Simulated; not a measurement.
# Twisted fluorographene bilayer, 38.21° (56 atoms): taking the cell apart, part 3 of 3

How much energy holds the two parts of twisted fluorographene bilayer, 38.21° (56 atoms) together, how does it fall off with distance, and how much does it hang on the functional?

Kohn-Sham DFT, revPBE+D4, PAW (set soft_2), plane waves.

The cell: 28 C and 28 F. The cell is under 6 Å thick along two periodic directions.

So far. Step 6 (The upper part alone): The whole (-29709.371 eV) less the lower (-14854.509 eV) and the upper part (-14854.509 eV) leaves -0.353 eV. Step 7 (Upper part moved by +0.3 Å): Upper part moved by +0.3 Å: the energy stands 0.0279 eV above that of the reference.

**8. Upper part moved by -0.3 Å**

Another point of the curve.

Input file input.yaml:

```yaml
crystal:
  lattice:
    - [6.879, 0.0, 0.0]
    - [-3.4395, 5.95739, 0.0]
    - [0.0, 0.0, 25.14]
  atoms:
    - { symbol: C, position: [0.19028, 0.23782, 0.38949] }
    - { symbol: C, position: [0.23791, 0.04737, 0.3699] }
    - { symbol: F, position: [0.19044, 0.23778, 0.44413] }
    - { symbol: F, position: [0.23791, 0.04727, 0.31524] }
    - { symbol: C, position: [0.33308, 0.66637, 0.38945] }
    - { symbol: C, position: [0.38074, 0.47592, 0.36987] }
    [... 44 atom lines left out ...]
    - { symbol: F, position: [0.33223, 0.46664, 0.67286] }
    - { symbol: F, position: [0.37996, 0.70481, 0.54399] }
    - { symbol: C, position: [0.47512, 0.18089, 0.61816] }
    - { symbol: C, position: [0.52273, 0.41898, 0.5986] }
    - { symbol: F, position: [0.47507, 0.18079, 0.67282] }
    - { symbol: F, position: [0.52258, 0.41885, 0.54396] }
kpoints:
  mp_grid: { grid: [3, 3, 1] }
hamiltonian:
  xc: revpbe
  dispersion: d4
scf:
  occupations: { method: fermi_dirac, width: 0.05 }
output:
  forces: true
  eigenvalues: true
```

Command:

```bash
$ dft run input.yaml --threads 4 --pin off --max-ram 8192MiB --backend cpu --events-out ev --progress --plain --runs-dir out
```

Numbers of over 12 decimals in the logs are rounded to 6 here.

What it wrote:

```text
[...]
Crystal: 56 atoms, lattice volume = 1030.259 Å³
Basis set: ecut = 420 eV, 20209 PW (Γ), exchange–correlation on 96×96×360 points (8 copies of the dense FFT grid, shifted against one another)
Bands: 210, of which v1, the nominal top of the filled ones, is band 154 counted from 1 (153 counted from 0)
Symmetry: 1 space group operations
[...]
k-points: 5 of 9 (time reversal used)
[...]
SCF iter   1: F=—  HF=-29709.314356 eV  |F-HF|=—  |Δ(HF+E_count)|=         —  Δρ=7.14e-3  dr2=2.84e-1  ethr=1.77e-3  ⟨swp⟩=7.4  Hψ=4723  notcnv=0  defer=194
[...]
SCF iter   8: F=-29709.270227 eV  HF=-29709.270227 eV  |F-HF|=7.60e-10  |Δ(HF+E_count)|=   1.15e-6  Δρ=2.57e-6  dr2=4.31e-8  ethr=3.25e-11  ⟨swp⟩=16.2  Hψ=4779  notcnv=0
SCF 1 converged in 8 iterations: F = -29709.270227 eV  dr2 = 4.31e-8
[...]
SCF converged after 8 iterations
Free energy (F): -29709.270227 eV
[...]
Internal energy: -29709.270227 eV  (E = F + TS)
E sigma→0 (E₀):  -29709.270227 eV
Fermi energy:    -0.194673 eV
[...]
Σ components = -29709.270227   (vs F -29709.270227, Δ=0.00e0)
--- Forces (eV/Å), atoms counted from 1 ---
  atom   1  C      0.00564179     0.00003335    -0.01144648
  atom   2  C     -0.00195565    -0.00566956     0.00112754
  atom   3  F      0.02085515    -0.00442979    -0.10323049
  atom   4  F     -0.00070854     0.00165410    -0.00373891
[...]
atom  56  F     -0.01156426    -0.01956557     0.11696209
  max |Σ_I F_I| component: 1.16e-5 eV/Å
--- Band table (eV; the first three rows and the last of 5) ---
[...]
```

Elapsed: 36 s, on 4 threads of Arm Neoverse V1, shared host; peak memory 3.8 GiB.

Upper part moved by -0.3 Å: the energy stands 0.101 eV above that of the reference.

**9. Upper part moved by +0.8 Å**

Another point of the curve.

input.yaml: that of step 8 with these lines changed.

```diff
@@ -13,8 +13,8 @@
     [... 44 atom lines left out ...]
-    - { symbol: F, position: [0.33223, 0.46664, 0.67286] }
-    - { symbol: F, position: [0.37996, 0.70481, 0.54399] }
-    - { symbol: C, position: [0.47512, 0.18089, 0.61816] }
-    - { symbol: C, position: [0.52273, 0.41898, 0.5986] }
-    - { symbol: F, position: [0.47507, 0.18079, 0.67282] }
-    - { symbol: F, position: [0.52258, 0.41885, 0.54396] }
+    - { symbol: F, position: [0.33223, 0.46664, 0.71661] }
+    - { symbol: F, position: [0.37996, 0.70481, 0.58774] }
+    - { symbol: C, position: [0.47512, 0.18089, 0.66191] }
+    - { symbol: C, position: [0.52273, 0.41898, 0.64235] }
+    - { symbol: F, position: [0.47507, 0.18079, 0.71657] }
+    - { symbol: F, position: [0.52258, 0.41885, 0.58771] }
 kpoints:
```

What it wrote:

```text
[...]
Crystal: 56 atoms, lattice volume = 1030.259 Å³
Basis set: ecut = 420 eV, 20209 PW (Γ), exchange–correlation on 96×96×360 points (8 copies of the dense FFT grid, shifted against one another)
Bands: 210, of which v1, the nominal top of the filled ones, is band 154 counted from 1 (153 counted from 0)
Symmetry: 1 space group operations
[...]
k-points: 5 of 9 (time reversal used)
[...]
SCF iter   1: F=—  HF=-29709.283081 eV  |F-HF|=—  |Δ(HF+E_count)|=         —  Δρ=7.06e-3  dr2=2.16e-1  ethr=1.77e-3  ⟨swp⟩=7.2  Hψ=4738  notcnv=0  defer=195
[...]
SCF iter   8: F=-29709.250186 eV  HF=-29709.250186 eV  |F-HF|=1.02e-8  |Δ(HF+E_count)|=   1.16e-6  Δρ=1.21e-6  dr2=8.05e-9  ethr=3.25e-11  ⟨swp⟩=16.8  Hψ=4797  notcnv=0
SCF 1 converged in 8 iterations: F = -29709.250186 eV  dr2 = 8.05e-9
[...]
SCF converged after 8 iterations
Free energy (F): -29709.250186 eV
[...]
Internal energy: -29709.250186 eV  (E = F + TS)
E sigma→0 (E₀):  -29709.250186 eV
Fermi energy:    -0.178652 eV
[...]
Σ components = -29709.250186   (vs F -29709.250186, Δ=0.00e0)
--- Forces (eV/Å), atoms counted from 1 ---
  atom   1  C      0.00253057     0.00080090    -0.01314006
  atom   2  C     -0.00175106    -0.00618254     0.00138821
  atom   3  F     -0.00455000     0.00246025     0.04217310
  atom   4  F     -0.00077091     0.00197180    -0.00550866
[...]
atom  56  F      0.00058377     0.00588375    -0.04602422
  max |Σ_I F_I| component: 3.31e-5 eV/Å
--- Band table (eV; the first three rows and the last of 5) ---
[...]
```

The job ended after 36 s (4 threads; peak memory 3.8 GiB; 2.4 min of CPU time).

Upper part moved by +0.8 Å: the energy stands 0.121 eV above that of the reference.

**10. Upper part moved by +1.6 Å**

Another point of the curve.

input.yaml: that of step 9 with these lines changed.

```diff
@@ -13,8 +13,8 @@
     [... 44 atom lines left out ...]
-    - { symbol: F, position: [0.33223, 0.46664, 0.71661] }
-    - { symbol: F, position: [0.37996, 0.70481, 0.58774] }
-    - { symbol: C, position: [0.47512, 0.18089, 0.66191] }
-    - { symbol: C, position: [0.52273, 0.41898, 0.64235] }
-    - { symbol: F, position: [0.47507, 0.18079, 0.71657] }
-    - { symbol: F, position: [0.52258, 0.41885, 0.58771] }
+    - { symbol: F, position: [0.33223, 0.46664, 0.74843] }
+    - { symbol: F, position: [0.37996, 0.70481, 0.61956] }
+    - { symbol: C, position: [0.47512, 0.18089, 0.69373] }
+    - { symbol: C, position: [0.52273, 0.41898, 0.67417] }
+    - { symbol: F, position: [0.47507, 0.18079, 0.74839] }
+    - { symbol: F, position: [0.52258, 0.41885, 0.61953] }
 kpoints:
```

What it wrote:

```text
[...]
Crystal: 56 atoms, lattice volume = 1030.259 Å³
Basis set: ecut = 420 eV, 20209 PW (Γ), exchange–correlation on 96×96×360 points (8 copies of the dense FFT grid, shifted against one another)
Bands: 210, of which v1, the nominal top of the filled ones, is band 154 counted from 1 (153 counted from 0)
Symmetry: 1 space group operations
[...]
k-points: 5 of 9 (time reversal used)
[...]
SCF iter   1: F=—  HF=-29709.157309 eV  |F-HF|=—  |Δ(HF+E_count)|=         —  Δρ=7.00e-3  dr2=2.14e-1  ethr=1.77e-3  ⟨swp⟩=8.0  Hψ=4682  notcnv=0  defer=196
[...]
SCF iter   8: F=-29709.143303 eV  HF=-29709.143303 eV  |F-HF|=1.32e-8  |Δ(HF+E_count)|=   8.80e-7  Δρ=1.44e-6  dr2=1.09e-8  ethr=3.25e-11  ⟨swp⟩=16.2  Hψ=4557  notcnv=0
SCF 1 converged in 8 iterations: F = -29709.143303 eV  dr2 = 1.09e-8
[...]
SCF converged after 8 iterations
Free energy (F): -29709.143303 eV
[...]
Internal energy: -29709.143303 eV  (E = F + TS)
E sigma→0 (E₀):  -29709.143303 eV
Fermi energy:    -0.170343 eV
[...]
Σ components = -29709.143303   (vs F -29709.143303, Δ=0.00e0)
--- Forces (eV/Å), atoms counted from 1 ---
  atom   1  C      0.00264068     0.00077914    -0.01628696
  atom   2  C     -0.00175591    -0.00616872     0.00123224
  atom   3  F     -0.00458415     0.00246361     0.03377999
  atom   4  F     -0.00077350     0.00196563    -0.00624786
[...]
atom  56  F      0.00057785     0.00591616    -0.03766915
  max |Σ_I F_I| component: 1.09e-4 eV/Å
--- Band table (eV; the first three rows and the last of 5) ---
[...]
```

Wall time 36 s (4 threads); peak memory 3.8 GiB.

Upper part moved by +1.6 Å: the energy stands 0.228 eV above that of the reference.

**11. Upper part moved by +3 Å**

Another point of the curve.

Input and log are left out; they have the form of those shown for this kind of step.

Wall time 39 s (4 threads of Arm Neoverse V1, shared host); peak memory 3.8 GiB.

Upper part moved by +3 Å: the energy stands 0.301 eV above that of the reference.

**12. Whole cell, PBE+D4**

The three cells are solved again with another functional, at the same geometry, to see how much of the binding hangs on it.

This step: Kohn-Sham DFT, PBE+D4, PAW (set soft_2), plane waves.

Input file input.yaml:

```yaml
crystal:
  lattice:
    - [6.879, 0.0, 0.0]
    - [-3.4395, 5.95739, 0.0]
    - [0.0, 0.0, 25.14]
  atoms:
    [... the 56 atom lines of step 4 ...]
kpoints:
  mp_grid: { grid: [3, 3, 1] }
hamiltonian:
  xc: pbe
  dispersion: d4
scf:
  occupations: { method: fixed }
output:
  forces: true
```

What it wrote:

```text
[...]
Crystal: 56 atoms, lattice volume = 1030.259 Å³
Basis set: ecut = 420 eV, 20209 PW (Γ), exchange–correlation on 96×96×360 points (8 copies of the dense FFT grid, shifted against one another)
Bands: 210, of which v1, the nominal top of the filled ones, is band 154 counted from 1 (153 counted from 0)
Symmetry: 1 space group operations
[...]
k-points: 5 of 9 (time reversal used)
[...]
SCF iter   1: F=—  HF=-29633.703335 eV  |F-HF|=—  |Δ(HF+E_count)|=         —  Δρ=6.26e-3  dr2=1.60e-1  ethr=1.77e-3  ⟨swp⟩=6.0  Hψ=4019  notcnv=0  defer=269
[...]
SCF iter   8: F=-29633.681200 eV  HF=-29633.681200 eV  |F-HF|=8.96e-9  |Δ(HF+E_count)|=   2.48e-6  Δρ=2.01e-6  dr2=2.43e-8  ethr=3.25e-11  ⟨swp⟩=5.0  Hψ=3818  notcnv=0
SCF 1 converged in 8 iterations: F = -29633.681200 eV  dr2 = 2.43e-8
[...]
SCF converged after 8 iterations
Free energy (F): -29633.681200 eV
[...]
Internal energy: -29633.681200 eV  (E = F + TS)
E sigma→0 (E₀):  -29633.681200 eV
Fermi energy:    -1.936809 eV
[...]
Σ components = -29633.681200   (vs F -29633.681200, Δ=0.00e0)
--- Forces (eV/Å), atoms counted from 1 ---
  atom   1  C      0.00294604     0.00068175     0.02744644
  atom   2  C     -0.00179803    -0.00603359    -0.03767340
  atom   3  F     -0.00093676     0.00140242    -0.10011533
  atom   4  F     -0.00072829     0.00187529     0.11636127
[...]
atom  56  F     -0.00110780     0.00209646     0.09956023
  max |Σ_I F_I| component: 1.47e-5 eV/Å
```

Run time: 32 s. Hardware: 4 threads; peak memory 3.4 GiB; 2.1 min of CPU time.

**13. Lower part, PBE+D4**

A part alone at that level.

input.yaml, the sections that differ from step 12:

```yaml
crystal:
  lattice:
    - [6.879, 0.0, 0.0]
    - [-3.4395, 5.95739, 0.0]
    - [0.0, 0.0, 25.14]
  atoms:
    [... the 28 atom lines of step 5 ...]
scf:
  occupations: { method: fermi_dirac, width: 0.05 }
# kpoints, hamiltonian, output: as in step 12
```

What it wrote:

```text
[...]
Crystal: 28 atoms, lattice volume = 1030.259 Å³
Basis set: ecut = 420 eV, 20209 PW (Γ), exchange–correlation on 96×96×360 points (8 copies of the dense FFT grid, shifted against one another)
Bands: 105, of which v1, the nominal top of the filled ones, is band 77 counted from 1 (76 counted from 0)
Symmetry: 1 space group operations
[...]
k-points: 5 of 9 (time reversal used)
[...]
SCF iter   1: F=—  HF=-14816.685524 eV  |F-HF|=—  |Δ(HF+E_count)|=         —  Δρ=4.26e-3  dr2=7.17e-2  ethr=1.77e-3  ⟨swp⟩=8.0  Hψ=2491  notcnv=0  defer=63
[...]
SCF iter   8: F=-14816.672608 eV  HF=-14816.672608 eV  |F-HF|=1.40e-8  |Δ(HF+E_count)|=   6.71e-8  Δρ=8.13e-7  dr2=3.23e-9  ethr=6.49e-11  ⟨swp⟩=4.8  Hψ=1594  notcnv=0
SCF 1 converged in 8 iterations: F = -14816.672608 eV  dr2 = 3.23e-9
[...]
SCF converged after 8 iterations
Free energy (F): -14816.672608 eV
[...]
Internal energy: -14816.672608 eV  (E = F + TS)
E sigma→0 (E₀):  -14816.672608 eV
Fermi energy:    -3.211676 eV
[...]
Σ components = -14816.672608   (vs F -14816.672608, Δ=0.00e0)
--- Forces (eV/Å), atoms counted from 1 ---
  atom   1  C      0.00270537     0.00072857     0.02008284
  atom   2  C     -0.00176235    -0.00610542    -0.03981475
  atom   3  F     -0.00445911     0.00242214    -0.09572955
  atom   4  F     -0.00073655     0.00191215     0.11491873
[...]
atom  28  F     -0.00059965     0.00062652     0.12266337
  max |Σ_I F_I| component: 4.71e-5 eV/Å
```

Elapsed: 13 s, on 4 threads; peak memory 2.1 GiB.

**14. Upper part, PBE+D4**

A part alone at that level.

input.yaml: that of step 13 with these lines changed.

```diff
@@ -6,3 +6,3 @@
   atoms:
-    [... the 28 atom lines of step 5 ...]
+    [... the 28 atom lines of step 6 ...]
 kpoints:
```

What it wrote:

```text
[...]
Crystal: 28 atoms, lattice volume = 1030.259 Å³
Basis set: ecut = 420 eV, 20209 PW (Γ), exchange–correlation on 96×96×360 points (8 copies of the dense FFT grid, shifted against one another)
Bands: 105, of which v1, the nominal top of the filled ones, is band 77 counted from 1 (76 counted from 0)
Symmetry: 1 space group operations
[...]
k-points: 5 of 9 (time reversal used)
[...]
SCF iter   1: F=—  HF=-14816.685519 eV  |F-HF|=—  |Δ(HF+E_count)|=         —  Δρ=4.25e-3  dr2=7.17e-2  ethr=1.77e-3  ⟨swp⟩=8.0  Hψ=2485  notcnv=0  defer=63
[...]
SCF iter   8: F=-14816.672565 eV  HF=-14816.672565 eV  |F-HF|=3.84e-10  |Δ(HF+E_count)|=   1.27e-7  Δρ=1.49e-6  dr2=1.88e-8  ethr=6.49e-11  ⟨swp⟩=5.0  Hψ=1767  notcnv=0
SCF 1 converged in 8 iterations: F = -14816.672565 eV  dr2 = 1.88e-8
[...]
SCF converged after 8 iterations
Free energy (F): -14816.672565 eV
[...]
Internal energy: -14816.672565 eV  (E = F + TS)
E sigma→0 (E₀):  -14816.672565 eV
Fermi energy:    -3.210985 eV
[...]
--- Forces (eV/Å), atoms counted from 1 ---
  atom   1  C     -0.00322626    -0.00455655     0.04858241
  atom   2  C      0.00237894     0.00158579    -0.02150130
  atom   3  F      0.00302443     0.00030434    -0.12177007
  atom   4  F      0.00196556    -0.00189537     0.10751870
  atom   5  C      0.00415861    -0.00416000     0.04849354
  atom   6  C     -0.00087649    -0.00039806    -0.02069422
  atom   7  F     -0.00245586     0.00032828    -0.12106406
  atom   8  F      0.00473744     0.00117657     0.09374669
  atom   9  C     -0.00445726     0.00203368     0.04606186
  atom  10  C     -0.00588485    -0.00083808    -0.01887330
  atom  11  F      0.00041148     0.00126199    -0.12393066
  atom  12  F     -0.00339695     0.00303620     0.09447041
  atom  13  C      0.00308253     0.00008507     0.04483500
  atom  14  C     -0.00332075     0.00035650    -0.01494043
[...]
atom  27  F      0.00104701    -0.00052241    -0.11530283
  atom  28  F      0.00055510     0.00573778     0.09185015
  max |Σ_I F_I| component: 2.02e-4 eV/Å
```

Elapsed: 13 s, on 4 threads; peak memory 2.1 GiB.

At this level the whole less its parts is -0.336 eV.

**15. Interaction energy**

Whole cell less its two parts, each frozen at the geometry of the whole and solved in the same cell with the same functional, so that energy zeros cancel. The upper part is 'layer 2' and the lower part 'layer 1'. The nearest atoms of the two parts stand 2.83 Å apart. The face is 40.98 Å².

| functional | interaction energy (eV) | of it, the added dispersion term (eV) | per area (meV/Å²) | per area (J/m²) | per atom of the upper part (meV) |
| --- | --- | --- | --- | --- | --- |
| revPBE+D4 | -0.353 | -0.498 | -8.6 | -0.14 | -12.6 |
| PBE+D4 | -0.336 | -0.346 | -8.2 | -0.13 | -12.0 |

**16. Energy against separation**

The upper part is moved rigidly along the normal from its place in the reference.

| shift (Å) | energy change (eV) | per area (meV/Å²) | share of the binding lost (%) | gap (eV) |
| --- | --- | --- | --- | --- |
| -0.3 | 0.101 | 2.47 | - | 3.15 |
| +0.0 | 0.000 | 0.00 | - | 3.16 |
| +0.3 | 0.028 | 0.68 | 8 | 3.18 |
| +0.8 | 0.121 | 2.96 | 34 | 3.19 |
| +1.6 | 0.228 | 5.56 | 65 | 3.22 |
| +3.0 | 0.301 | 7.33 | 85 | 3.24 |

**17. Levels of whole and parts**

```
      cell  gap (eV)  vacuum level at the upper face, over the highest filled level, or over E_F where no gap is given (eV)  moment (μB)
     whole                3.16                                                                                                   7.58      no spin
lower part                3.26                                                                                                   7.57      no spin
upper part                3.26                                                                                                   7.57      no spin
```

**18. Outcome**

The parts bind with 8.6 meV/Å² (0.353 eV for the cell) at the level revPBE+D4. The added dispersion term contributes -0.498 eV, the functional itself 0.145 eV. At this one geometry the functionals range from -8.6 (revPBE+D4) to -8.2 meV/Å² (PBE+D4). The curvature over ±0.3 Å is 0.56×10²⁰ N/m³, and the energy rises faster on the near side. At +3.0 Å, 85 % of the binding is lost; the shift also narrows the vacuum to the periodic image. On the run's k-points the gap of the whole, 3.16 eV, lies 0.092 eV under the smaller of the parts'.

Caveats: The parts are frozen, so the energy of their deformation isn't counted. No correction is made for dipoles across the vacuum, and the parts also feel their periodic images through it.

The DFT runs together took 8.3 min of wall time.

[Logs are printed without paths, hosts, clocks, repeated set-up lines and the standing remarks that a program may print on its own settings, such as how far it seeks lower states.]

[Hosts, paths, dates, database ids (printed as entryN), source tags and the programs' standing remarks are cut or masked in the printed files.]
